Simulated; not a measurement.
**Antimonene bilayer (AB) in a perpendicular field**

Aim: how the antimonene bilayer (AB) screens a field along its normal, and what the field does to its bands. A positive field points along +c.

Program: an electronic-structure code. Level of theory: plane-wave DFT, PBE-D3(BJ), built-in PAW, in the first sound run; inputs show where later runs differ. Results are calculated unless marked as measured.

This is a report of a sequence of runs, with most program output left out.

## (1) The starting structure

The cell holds 4 atoms: 4 Sb. Its edges and angles: a = 4.120 Å, b = 4.120 Å, c = 24.300 Å, α = 90.0°, β = 90.0°, γ = 120.0°. Regions: layer 1: antimonene, 2 atoms (2 Sb); layer 2: antimonene, 2 atoms (2 Sb). Vacuum lies along c.

## (2) Relaxation

The starting cell is a guess, so the in-plane lattice and the atoms are relaxed first, with the slab cut off from its images along the normal. The program lengthens the vector along the normal by itself, so c and the volume that it reports differ from the typed ones.

input.yaml

```yaml
crystal:
  lattice:
    - [4.12, 0.0, 0.0]
    - [-2.06, 3.5680246636, 0.0]
    - [0.0, 0.0, 24.3]
  atoms:
    - { symbol: Sb, position: [0.6666666667, 0.3333333333, 0.3703703704] }
    - { symbol: Sb, position: [0.3333333333, 0.6666666667, 0.4382716049] }
    - { symbol: Sb, position: [0.0, 0.0, 0.5617283951] }
    - { symbol: Sb, position: [0.6666666667, 0.3333333333, 0.6296296296] }
  periodic: [true, true, false]
kpoints:
  mp_grid: { grid: [12, 12, 1] }
hamiltonian:
  xc: pbe
  dispersion: d3bj
scf:
  occupations: { method: fermi_dirac, width: 0.05 }
  convergence: { dr2_threshold: 1.0e-09 }
relax:
  f_tol: 0.004
  max_steps: 90
  cell: {}
output:
  write_potential: true
  write_density: true
  volumetric_format: npy
```

Launch:

```console
> dft run input.yaml --threads 4 --pin off --max-ram 6144MiB --backend cpu --events-out ev --progress --plain --runs-dir out
```

It took 59 s on 4 threads of AMD EPYC 7R43, shared host; peak memory 1.1 GiB; 3.6 min of CPU time.

Relaxation path:

| step | energy less that of the first step (eV) | largest force component (eV/Å) | volume (Å³) |
| --- | --- | --- | --- |
| 1 | 0.0000 | 0.2558 | 535.09 |
| 2 | -0.0544 | 0.3368 | 535.14 |
| 3 | -0.0988 | 0.1877 | 538.20 |
| 4 | -0.1119 | 0.0123 | 543.97 |
| 5 | -0.1162 | 0.0648 | 557.36 |
| 6 | -0.1174 | 0.0014 | 554.67 |
| 7* | -0.1182 | 0.0014 | 554.67 |

Relaxation steps marked * repeat the geometry before them on a plane-wave basis chosen anew for their cell, so energy and pressure can jump there.

The run keeps the 12 symmetry operations that it works with, so distortions that break them were not tested.

| cell as run | before | after | change |
| --- | --- | --- | --- |
| a (Å) | 4.120 | 4.195 | +1.8 % |
| b (Å) | 4.120 | 4.195 | +1.8 % |

The atoms that moved most (Å, along periodic axes as changes of fractional coordinates times the final cell, across vacuum about the mean position):

| atom | dx | dy | dz | length |
| --- | --- | --- | --- | --- |
| Sb4 | 0.000 | 0.000 | -0.410 | 0.410 |
| Sb1 | 0.000 | 0.000 | 0.410 | 0.410 |
| Sb2 | 0.000 | 0.000 | 0.343 | 0.343 |
| Sb3 | 0.000 | 0.000 | -0.343 | 0.343 |

Final coordinates:

```xyz
4
Lattice="4.1947 0.0000 0.0000 -2.0974 3.6327 0.0000 0.0000 0.0000 36.4000" Properties=species:S:1:pos:R:3
Sb    2.0974    1.2109    9.4101
Sb    0.0000    2.4218   10.9934
Sb    0.0000    0.0000   13.3066
Sb    2.0974    1.2109   14.8899
```

Numbers from this step:

```yaml
energy_at_zero_smearing: -25939.0403 eV
```

The lattice constant a goes from 4.120 to 4.195 Å.

## (3) Single point, field 0

A sawtooth potential applies the field, turning back in the middle of the vacuum. With the dipole correction the typed value is the field outside the slab. The induced dipole is small, so the SCF threshold is tight.

The cell differs from the one that the last finished run ended in (c 36.400 → 23.480 Å).

input.yaml

```yaml
crystal:
  lattice:
    - [4.1947141256, 0.0, 0.0]
    - [-2.0973570628, 3.6327289944, 0.0]
    - [0.0, 0.0, 23.4797426528]
  atoms:
    - { symbol: Sb, position: [0.6666666667, 0.3333333333, 0.3833091415] }
    - { symbol: Sb, position: [0.3333333333, 0.6666666667, 0.4507386878] }
    - { symbol: Sb, position: [0.0, 0.0, 0.5492613122] }
    - { symbol: Sb, position: [0.6666666667, 0.3333333333, 0.6166908585] }
kpoints:
  mp_grid: { grid: [12, 12, 1] }
  band_path:
    path: [[0, 0, 0], [0.5, 0, 0], [0.33333333, 0.33333333, 0], [0, 0, 0]]
    npoints: 16
hamiltonian:
  xc: pbe
  dispersion: d3bj
scf:
  occupations: { method: fermi_dirac, width: 0.02585 }
  convergence: { dr2_threshold: 1.0e-10 }
efield:
  axis: 3
  dipole_correction: true
  ramp_position: 0.97
  ramp_width: 0.06
  amplitude: 0
output:
  dos: { projected: true, e_range: [-6, 5] }
  bader: true
  write_potential: true
  write_density: true
  volumetric_format: npy
  elf: true
```

Elapsed: 28 s, on 4 threads; peak memory 0.92 GiB.

Numbers from this step:

```
energy at zero smearing            : -25939.0427 eV
dipole along the normal            : 3.41e-6 e·Å
gap along the path                 : 0.1687 eV
smallest direct gap along the path : 0.5466 eV
ionisation energy, upper face      : 4.000 eV
electron affinity, upper face      : 3.831 eV
gap, the smaller of path and mesh  : 0.1687 eV
```

Running mean over a fixed 2.8 Å (it still follows the layers) of the planar mean; the ramp of the sawtooth is left out. Electron's electrostatic potential energy less the Fermi level against z:

z (Å), electron's electrostatic potential energy less the Fermi level (eV) and a bar from the least value:
```
        3       3.90 ##############################
        4       3.90 ##############################
        5       3.90 ##############################
        6       3.82 ##############################
        7       2.78 ##########################
        8      -0.43 ################
        9      -3.76 #####
       10      -5.23 
       11      -3.69 #####
       12      -3.56 #####
       13      -4.40 ###
       14      -5.00 #
       15      -2.06 ##########
       16       1.36 ######################
       17       3.60 #############################
       18       3.88 ##############################
       19       3.90 ##############################
       20       3.90 ##############################
```

The density of states has structure finer than the step of the table below, so its rows give means over 0.2 eV, whole bins alone (the curve runs from -6 to 1.8 eV). Peaks (eV: height): -4.90: 13.6, -3.63: 8.34, -2.80: 5.23, -2.36: 9.98, 0.59: 5.37, 1.11: 8.76, 1.50: 10.1.

Density of states against energy, zero at the Fermi level of the run, which the smearing sets inside the gap; means over each step:

energy (eV), density of states (states/eV a cell) and a bar:
```
     -5.2        0.0 
     -5.0        1.9 ###########
     -4.8        3.5 ###################
     -4.6        2.1 ############
     -4.4        1.4 #######
     -4.2        1.1 ######
     -4.0        1.2 #######
     -3.8        1.7 #########
     -3.6        4.0 ######################
     -3.4        2.5 ##############
     -3.2        4.1 ######################
     -3.0        4.4 ########################
     -2.8        4.5 #########################
     -2.6        2.6 ##############
     -2.4        5.2 ############################
     -2.2        3.2 #################
     -2.0        2.8 ###############
     -1.8        2.9 ################
     -1.6        3.4 ##################
     -1.4        2.8 ###############
     -1.2        2.1 ###########
     -1.0        0.9 #####
     -0.8        0.7 ####
     -0.6        0.4 ##
     -0.4        0.4 ##
     -0.2        0.5 ###
      0.0        0.1 
      0.2        0.9 #####
      0.4        1.7 #########
      0.6        4.5 ########################
      0.8        3.7 ####################
      1.0        3.9 #####################
      1.2        4.9 ###########################
      1.4        5.0 ###########################
      1.6        5.5 ##############################
```

Projected DOS per atom over height of the atomic layer and energy from the Fermi level. Layers: Sb Sb Sb Sb from below.

Ten even steps from '_' (0.00 states/eV) to '@' (1.36 states/eV), each cell a mean:
```
@@++++@@
@@****@@
**====**
##++++##
........
________
________
........
==::::==
##====##
++====++
@@****@@
++++++++
%%####%%
++++++++
==++++==
..::::..
..----..
==%%%%==
________
________
________
```
Columns: height of the atomic layer (Å) from 9 to 14.5 (not evenly spaced); rows upwards: energy from the Fermi level (eV) from -5.96 to 1.78.

The electronic bands at the labelled points (eV, zero at the Fermi level of the run, which the smearing sets inside the gap):

| point | band 27 | band 28 | band 29 | band 30 | band 31 | band 32 | band 33 | band 34 |
| --- | --- | --- | --- | --- | --- | --- | --- | --- |
| Γ | -1.49 | -1.18 | -1.18 | -0.41 | 0.14 | 0.99 | 0.99 | 1.88 |
| halfway | -2.59 | -1.98 | -1.82 | -1.23 | 0.42 | 1.54 | 1.57 | 2.18 |
| M | -3.20 | -2.85 | -2.35 | -1.61 | 0.26 | 0.80 | 1.52 | 1.74 |
| halfway | -3.59 | -3.29 | -2.30 | -1.64 | 0.49 | 1.35 | 1.51 | 2.61 |
| K | -3.53 | -2.74 | -2.74 | -2.17 | 0.99 | 0.99 | 1.68 | 3.46 |
| halfway | -2.87 | -2.86 | -1.73 | -0.91 | 0.53 | 1.49 | 1.81 | 2.23 |
| Γ | -1.49 | -1.18 | -1.18 | -0.41 | 0.14 | 0.99 | 0.99 | 1.88 |

Electrostatic potential energy in the ca plane at fractional y = 0.333, with atoms of Sb within 0.2 Å of it. With pseudopotentials it is smooth inside the atoms' cores, unlike the true potential.

Ten even steps from '0' (-26 eV) to '9' (5 eV), each cell a mean:
```
99999999999998655788899999888655789999999999
99999999999985200268999999985200268999999999
99999999999972000048999999972000038999999999
99999999999961000037999999971000037999999999
99999999999973000048999999973000048999999999
99999999999986211378999999986311378999999999
99999999999998766788889998888766789999999999
99999999999999988888788988788888999999999999
99999999999999999887778887778899999999999999
99999999999999999887778887778899999999999999
99999999999999888888888988888888999999999999
```
Columns run along c (16.0 Å, from fractional 0.15 to 0.83 of the cell; values clipped at the 3rd and 97th percentile), rows up along a (4.2 Å). Atoms in or near the plane, at fractional coordinates: Sb at (0.38, 0.67), Sb at (0.62, 0.67).

ELF in the ca plane at fractional y = 0.333, with atoms of Sb within 0.2 Å of it. It is the smooth field of the valence electrons, not physical close to the nuclei.

Ten even steps from '0' (0.00) to '9' (0.84), each cell a mean:
```
00000000135787655565431123466555688742100000
00000001358986433355310012454333479975210000
00000002479985100234310001343100269986310000
00000002479974100134310001343100158997410000
00000002479985200244310001343200369986310000
00000001257986433455321012455433579874200000
00000000124677655665432123566555677642000000
00000000001234445555543345555554443110000000
00000000000000123454554345445421100000000000
00000000000001123455554345555432110000000000
00000000001244555665543234556555543210000000
```
Columns run along c (16.0 Å, from fractional 0.15 to 0.83 of the cell), rows up along a (4.2 Å). Atoms in or near the plane, at fractional coordinates: Sb at (0.38, 0.67), Sb at (0.62, 0.67).

Valence density in the ca plane at fractional y = 0.333, with atoms of Sb within 0.2 Å of it. It is the smooth field of the valence electrons, not physical close to the nuclei.

Ten steps, logarithmic in the rise over the least value, from '0' (0 e/Å³) to '9' (18 e/Å³), each cell a mean:
```
00000000000001222211100001111222110000000000
00000000000012454321100000112355321000000000
00000000000023688521000000113688631000000000
00000000000124799631000000113799631000000000
00000000000013687521000000113588531000000000
00000000000012344321100000112344321000000000
00000000000001122211110001111222110000000000
00000000000000011111111111111111000000000000
00000000000000000111111111111100000000000000
00000000000000000111111111111100000000000000
00000000000000111111111111111111000000000000
```
Columns run along c (16.0 Å, from fractional 0.15 to 0.83 of the cell), rows up along a (4.2 Å). Atoms in or near the plane, at fractional coordinates: Sb at (0.38, 0.67), Sb at (0.62, 0.67).

The gap is 0.17 eV, with the valence edge 4.00 eV and the conduction edge 3.83 eV under the upper vacuum level. Spin-orbit coupling, left out in this run, matters for the bands of elements this heavy.

## (4) Single point, field 0.03 V/Å

Edit input.yaml of step 3 so:

```diff
@@ -26,6 +26,4 @@
   ramp_width: 0.06
-  amplitude: 0
+  amplitude: 0.03
 output:
-  dos: { projected: true, e_range: [-6, 5] }
-  bader: true
   write_potential: true
@@ -33,2 +31 @@
   volumetric_format: npy
-  elf: true
```

Run time: 19 s. Hardware: 4 threads; peak memory 0.81 GiB; 73 s of CPU time.

The dipole is 0.0209 e·Å, and the gap 0.169 eV.

## (5) Single point, field -0.03 V/Å

Edit input.yaml of step 4 so:

```diff
@@ -26,3 +26,3 @@
   ramp_width: 0.06
-  amplitude: 0.03
+  amplitude: -0.03
 output:
```

It took 20 s on 4 threads; peak memory 0.82 GiB.

The dipole is -0.0209 e·Å, and the gap 0.169 eV.

## (6) Single point, field 0.15 V/Å

Edit input.yaml of step 5 so:

```diff
@@ -26,3 +26,3 @@
   ramp_width: 0.06
-  amplitude: -0.03
+  amplitude: 0.15
 output:
```

Run time: 20 s. Hardware: 4 threads; peak memory 0.81 GiB.

The dipole is 0.105 e·Å, and the gap 0.169 eV.

## (7) Single point, field 0.25 V/Å

Edit input.yaml of step 6 so:

```diff
@@ -26,3 +26,3 @@
   ramp_width: 0.06
-  amplitude: 0.15
+  amplitude: 0.25
 output:
```

It took 18 s on 4 threads; peak memory 0.83 GiB.

The dipole is 0.174 e·Å, and the gap 0.169 eV.

## (8) Single point, field -0.25 V/Å

Edit input.yaml of step 7 so:

```diff
@@ -26,4 +26,6 @@
   ramp_width: 0.06
-  amplitude: 0.25
+  amplitude: -0.25
 output:
+  dos: { projected: true, e_range: [-6, 5] }
+  bader: true
   write_potential: true
@@ -31 +33,2 @@
   volumetric_format: npy
+  elf: true
```

Elapsed: 29 s, on 4 threads; peak memory 0.89 GiB.

The dipole is -0.174 e·Å, and the gap 0.169 eV.

## (9) Response, atoms held

This step: plane-wave DFT, PBE-D3(BJ), built-in PAW; response to a field along the normal, atoms held.

The dipoles give the slope, and the difference of two potentials shows where the field is screened.

Numbers from this step:

- equivalent conductor thickness p/(ε₀AE): 8.277 Å
- distance between the outer atoms: 5.480 Å

Dipole of the cell against applied field:

| applied field (V/Å) | dipole of the cell (e·Å) |
| --- | --- |
| -0.250 | -0.174 |
| -0.030 | -0.0209 |
| 0.000 | 3.4e-6 |
| 0.030 | 0.0209 |
| 0.150 | 0.105 |
| 0.250 | 0.174 |

Local field over the applied field, running mean. From the potentials at -0.03 and 0.03 V/Å; running mean over 2.5 Å. Table of local field over applied field by z:

| z (Å) | local field over applied field |
| --- | --- |
| 4.5 | 0.995 |
| 5.0 | 0.987 |
| 5.5 | 0.968 |
| 6.0 | 0.925 |
| 6.5 | 0.841 |
| 7.0 | 0.705 |
| 7.5 | 0.539 |
| 8.0 | 0.367 |
| 8.5 | 0.209 |
| 9.0 | 0.0883 |
| 9.5 | 0.0248 |
| 10.0 | 0.00558 |
| 10.5 | 0.00651 |
| 11.0 | 0.0164 |
| 11.5 | 0.0290 |
| 12.0 | 0.0287 |
| 12.5 | 0.0159 |
| 13.0 | 0.00624 |
| 13.5 | 0.00578 |
| 14.0 | 0.0264 |
| 14.5 | 0.0920 |
| 15.0 | 0.215 |
| 15.5 | 0.374 |
| 16.0 | 0.546 |
| 16.5 | 0.712 |
| 17.0 | 0.846 |
| 17.5 | 0.928 |
| 18.0 | 0.969 |
| 18.5 | 0.987 |
| 19.0 | 0.995 |

Electrons, planar mean, per unit field. Table of induced electron density by z:

z (Å), induced electron density (e/Å³ per V/Å) and a bar from the least value:
```
      4.5    0.00002 ###############
      5.0    0.00006 ###############
      5.5    0.00016 ################
      6.0    0.00038 #################
      6.5    0.00086 ###################
      7.0    0.00178 ########################
      7.5    0.00294 ##############################
      8.0    0.00283 #############################
      8.5    0.00111 #####################
      9.0    0.00072 ###################
      9.5    0.00039 #################
     10.0    0.00017 ################
     10.5   -0.00058 ############
     11.0   -0.00032 #############
     11.5   -0.00007 ###############
     12.0    0.00007 ###############
     12.5    0.00034 #################
     13.0    0.00057 ##################
     13.5   -0.00021 ##############
     14.0   -0.00038 #############
     14.5   -0.00074 ###########
     15.0   -0.00116 #########
     15.5   -0.00288 
     16.0   -0.00290 
     16.5   -0.00174 ######
     17.0   -0.00084 ###########
     17.5   -0.00037 #############
     18.0   -0.00015 ##############
     18.5   -0.00006 ###############
     19.0   -0.00002 ###############
```

The smaller of the gaps on the path and on the k-mesh, counted as 0 under 0.03 eV. The gap stays at 0.169 eV for applied field from -0.25 to 0.25 V/Å.

By hand: between -0.03 and 0.03 V/Å the dipole changes by 0.04182 e·Å, a slope of 0.6970 e·Å²/V. A perfect conductor of thickness t has p = ε₀AEt, so t = 180.95 × 0.6970 / 15.238 = 8.28 Å (e/ε₀ = 180.95 V·Å, A in Å²).

The induced dipole is that of a conductor 8.28 Å thick.

## (10) Field on, atoms free, field 0.1 V/Å

This step: plane-wave DFT, PBE-D3(BJ), built-in PAW.

Now the atoms may follow the field. A weak field makes forces of meV/Å to tens of meV/Å, so the force tolerance is set well below the usual one.

input.yaml, the sections that differ from step 8:

```yaml
kpoints:
  mp_grid: { grid: [12, 12, 1] }
efield:
  axis: 3
  dipole_correction: true
  ramp_position: 0.97
  ramp_width: 0.06
  amplitude: 0.1
relax:
  f_tol: 0.001
  max_steps: 60
output:
  write_potential: true
  write_density: true
  volumetric_format: npy
# crystal, hamiltonian, scf: as in step 8
```

The job ended after 27 s (4 threads; peak memory 0.75 GiB).

Hardly anything moved in the relaxation; the energy changed by under 0.2 meV an atom.

Numbers from this step:

```
energy at zero smearing : -25939.0462 eV
dipole along the normal : 0.06977 e·Å
```

The relaxation took 4 steps and lowered the energy by 3.8e-6 eV; the largest force on the free atoms ends at 2.2e-4 eV/Å.

The dipole is 0.0698 e·Å, and the gap on the mesh 0.198 eV.

## (11) Relaxing in the field, field -0.1 V/Å

The opposite sign, again from the field-free geometry; the difference of the two cancels what relaxes without a field.

Edit input.yaml of step 10 so:

```diff
@@ -23,3 +23,3 @@
   ramp_width: 0.06
-  amplitude: 0.1
+  amplitude: -0.1
 relax:
```

Elapsed: 25 s, on 4 threads; peak memory 0.75 GiB; 95 s of CPU time.

Hardly anything moved in the relaxation; the energy changed by under 0.2 meV an atom.

Numbers from this step:

| Item | Value |
| --- | --- |
| dipole along the normal | -0.06977 e·Å |

The relaxation took 4 steps and lowered the energy by 3.8e-6 eV; the largest force on the free atoms ends at 2.2e-4 eV/Å.

The dipole is -0.0698 e·Å, and the gap on the mesh 0.198 eV.

[end of part 1 of 2]

[Logs are printed without paths, hosts, clocks, repeated set-up lines and the standing remarks that a program may print on its own settings, such as how far it seeks lower states.]

[Hosts, paths, dates, database ids (printed as entryN), source tags and the programs' standing remarks are cut or masked in the printed files.]

[Maps of the electrostatic potential energy from the program leave out the sawtooth potential of an applied field or a dipole correction, so their vacuum need not be flat; planar profiles and work functions include it.]
